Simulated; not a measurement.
# Simulated STM of Pt(322), part 2 of 2

Wanted: filled- and empty-state images of Pt(322).

Plane-wave DFT, PBE-D3(BJ), built-in PAW (the session's first sound run).

So far, work function, upper face (eV): step 2 (relaxation) 5.59.

## (3) Images and spectra (continued)

Band density in the cb plane at fractional x = 0.500, with atoms of Pt within 0.2 Å of it.

Ten steps, logarithmic in the rise over the least value, from '0' (0.0 Å⁻³) to '9' (1.2 Å⁻³), each cell a mean:
```
00001247999974112211467774222222110000000000
00000246888863122212588886312222210000000000
00000124565531112111578886322232211000000000
00000012222221012222367774212222211000000000
00000011222221135664333432101223321000000000
00000001222222257887521111025776542100000000
00000001222221257888521222147998864200000000
00000001122222246787421222148999864210000000
00000001134566433454211111126889863200000000
00000001247888742111100133433456542100000000
00000112357899862122211467875433221000000000
00011233335788751122212589987532100000000000
00123566532455420112111478998531000000000000
00135798874112110012332357776421000000000000
00136899996212211246775323332211000000000000
00135789985212221368887521122211000000000000
00123456753112111368887521222221000000000000
00011222211012222246776311222221000000000000
00001222221125666423332101222221100000000000
00001223322147888731111112345553210000000000
00001122221147898741122114788875310000000000
00000112222236788631222115899986320000000000
00000123455532444310111114798875310000000000
00000236888863111100123322466543210000000000
```
Columns run along c (16.0 Å, from fractional 0.23 to 0.86 of the cell), rows up along b (11.4 Å). Atoms in or near the plane, at fractional coordinates: Pt at (0.33, 0.38), Pt at (0.37, 0.97), Pt at (0.41, 0.56), Pt at (0.45, 0.15), Pt at (0.48, 0.73), Pt at (0.52, 0.32), Pt at (0.56, 0.91), Pt at (0.60, 0.49), Pt at (0.63, 0.09), Pt at (0.66, 0.69).

By hand: a state at energy E under a flat barrier decays with κ = 0.512 √(barrier in eV) Å⁻¹. For the window at +0.2 V the mean barrier is 5.60 − (+0.10) = 5.50 eV, so κ = 1.20 Å⁻¹ for states at the zone centre; the fit gives 1.26 Å⁻¹. It is larger, as for states with momentum along the surface, which decay faster.

Over the biases and setpoints the corrugation runs from 1.2 to 1.5 Å.

## (4) A changed input

A run with a changed input: it repeats the earlier run that gave the images with kpoints.mp_grid.grid from [22, 6, 1] to [6, 2, 1]; its output block differs too.

input.yaml reads:

```yaml
crystal:
  lattice:
    - [2.77185858, 0.0, 0.0]
    - [0.0, 11.42866571, 0.0]
    - [0.0, 0.0, 25.5566568513]
  atoms:
    - { symbol: Pt, position: [0.5, 0.38235294, 0.3325943628] }
    - { symbol: Pt, position: [0.0, 0.17647059, 0.3511949891] }
    - { symbol: Pt, position: [0.5, 0.97058824, 0.3697956155] }
    - { symbol: Pt, position: [0.0, 0.76470588, 0.3883962418] }
    - { symbol: Pt, position: [0.5, 0.55882353, 0.4069968682] }
    - { symbol: Pt, position: [0.0, 0.35294118, 0.4255974946] }
    - { symbol: Pt, position: [0.5, 0.1470976833, 0.4459300515] }
    - { symbol: Pt, position: [0.0, 0.9394288899, 0.4641721202] }
    - { symbol: Pt, position: [0.5, 0.7295182509, 0.4820509526] }
    - { symbol: Pt, position: [0.0, 0.5233761662, 0.5027630278] }
    - { symbol: Pt, position: [0.5, 0.323255393, 0.5210751596] }
    - { symbol: Pt, position: [0.0, 0.1166656558, 0.5384727886] }
    - { symbol: Pt, position: [0.5, 0.9091259517, 0.5559753502] }
    - { symbol: Pt, position: [0.0, 0.6993005304, 0.5735039952] }
    - { symbol: Pt, position: [0.5, 0.4943597678, 0.6026025176] }
    - { symbol: Pt, position: [0.0, 0.2921846929, 0.6160332998] }
    - { symbol: Pt, position: [0.5, 0.0903631009, 0.633259665] }
    - { symbol: Pt, position: [0.0, 0.8898047774, 0.6502010569] }
    - { symbol: Pt, position: [0.5, 0.6878691395, 0.6641870129] }
kpoints:
  mp_grid: { grid: [6, 2, 1] }
hamiltonian:
  xc: pbe
  dispersion: d3bj
scf:
  occupations: { method: fermi_dirac, width: 0.05 }
  convergence: { dr2_threshold: 1.0e-09 }
  n_extra_bands: 36
efield:
  axis: 3
  dipole_correction: true
  ramp_position: 0.97
  ramp_width: 0.06
output:
  band_densities: [{ e_range: [-0.7, 0] }, { e_range: [0, 0.7] }]
  write_potential: true
  write_density: true
  volumetric_format: npy
```

The run is started by

```console
> dft run input.yaml --threads 4 --pin off --max-ram 12288MiB --backend cpu --events-out ev --progress --plain --runs-dir out
```

Elapsed: 42 s, on 4 threads of AMD EPYC 9R14 (Zen 4), shared host; peak memory 3.6 GiB.

```
                      quantity   this run  earlier run  difference
work function, upper face (eV)      5.616        5.595       0.021
work function, lower face (eV)      5.586        5.564       0.022
 dipole along the normal (e·Å)  -0.005163    -0.005404      2.4e-4
decay constant at -0.7 V (Å⁻¹)      1.314        1.312      0.0020
decay constant at +0.7 V (Å⁻¹)      1.214        1.232      -0.018
```

What moves beyond 0.01 in its unit (for the dipole 0.5 % and 5e-5 e·Å): dipole along the normal (+0.000241 e·Å), work function, lower face (+0.0222 eV), work function, upper face (+0.0208 eV) and decay constant at +0.7 V (-0.018 Å⁻¹).

The change shows in the results, which are not taken further.

## (5) Varying the input

This step: plane-wave DFT, PBE-D3(BJ), built-in PAW; Tersoff-Hamann images, but for the change named below.

Another changed input: it repeats the earlier run that gave the images with scf.occupations.method from fermi_dirac to cold, scf.occupations.width from 0.05 to 0.001 and hamiltonian.xc from pbe to lda; its output block differs too.

input.yaml, as its differences from that of step 4:

```diff
@@ -26,8 +26,8 @@
 kpoints:
-  mp_grid: { grid: [6, 2, 1] }
+  mp_grid: { grid: [22, 6, 1] }
 hamiltonian:
-  xc: pbe
+  xc: lda
   dispersion: d3bj
 scf:
-  occupations: { method: fermi_dirac, width: 0.05 }
+  occupations: { method: cold, width: 0.001 }
   convergence: { dr2_threshold: 1.0e-09 }
```

The job ended after 7.3 min (4 threads; peak memory 8.8 GiB; 29 min of CPU time).

This step gave:

- work function, upper face: 5.987 eV
- work function, lower face: 5.958 eV
- dipole along the normal: -0.005084 e·Å
- decay constant at -0.7 V: 1.363 Å⁻¹
- decay constant at +0.7 V: 1.286 Å⁻¹
- step between the vacuum levels: 0.02904 eV

```
                      quantity   this run  earlier run  difference
work function, upper face (eV)      5.987        5.595        0.39
work function, lower face (eV)      5.958        5.564        0.39
 dipole along the normal (e·Å)  -0.005084    -0.005404      3.2e-4
decay constant at -0.7 V (Å⁻¹)      1.363        1.312       0.051
decay constant at +0.7 V (Å⁻¹)      1.286        1.232       0.054
```

What moves beyond 0.01 in its unit (for the dipole 0.5 % and 5e-5 e·Å): work function, lower face (+0.394 eV), work function, upper face (+0.392 eV), dipole along the normal (+0.000321 e·Å), decay constant at +0.7 V (+0.0542 Å⁻¹) and decay constant at -0.7 V (+0.051 Å⁻¹).

## (6) Results

- work function: 5.60 eV
- filled states, sample bias -0.2 V, setpoint the mean density at 4 Å: corrugation 1.5 Å, highest over Pt
- filled states, sample bias -0.7 V, setpoint the mean density at 4 Å: corrugation 1.4 Å, highest over Pt
- filled states, sample bias -1.5 V, setpoint the mean density at 4 Å: corrugation 1.3 Å, highest over Pt
- empty states, sample bias +0.2 V, setpoint the mean density at 4 Å: corrugation 1.4 Å, highest over Pt
- empty states, sample bias +0.7 V, setpoint the mean density at 4 Å: corrugation 1.2 Å, highest over Pt
- empty states, sample bias +1.5 V, setpoint the mean density at 4 Å: corrugation 1.3 Å, highest over Pt

In words: The bright spots lie over Pt in the filled states and over Pt in the empty states, with corrugations from 1.2 to 1.5 Å. Between 3 and 5 Å the density falls as exp(−2κz) with κ from 1.15 to 1.35 Å⁻¹, so the current drops by a factor of 10.0 to 15 per ångström. On this stepped face the corrugation is mostly the profile of the step. The Tersoff-Hamann model takes an s-wave tip and leaves out forces between tip and sample. Images nearer than 3 Å are at the edge of what it can describe. The in-plane cell was held at the value typed in, not relaxed. Spin-orbit coupling is left out, which matters for the bands of elements this heavy.

[Logs are printed without paths, hosts, clocks, repeated set-up lines and the standing remarks that a program may print on its own settings, such as how far it seeks lower states.]

[Hosts, paths, dates, database ids (printed as entryN), source tags and the programs' standing remarks are cut or masked in the printed files.]
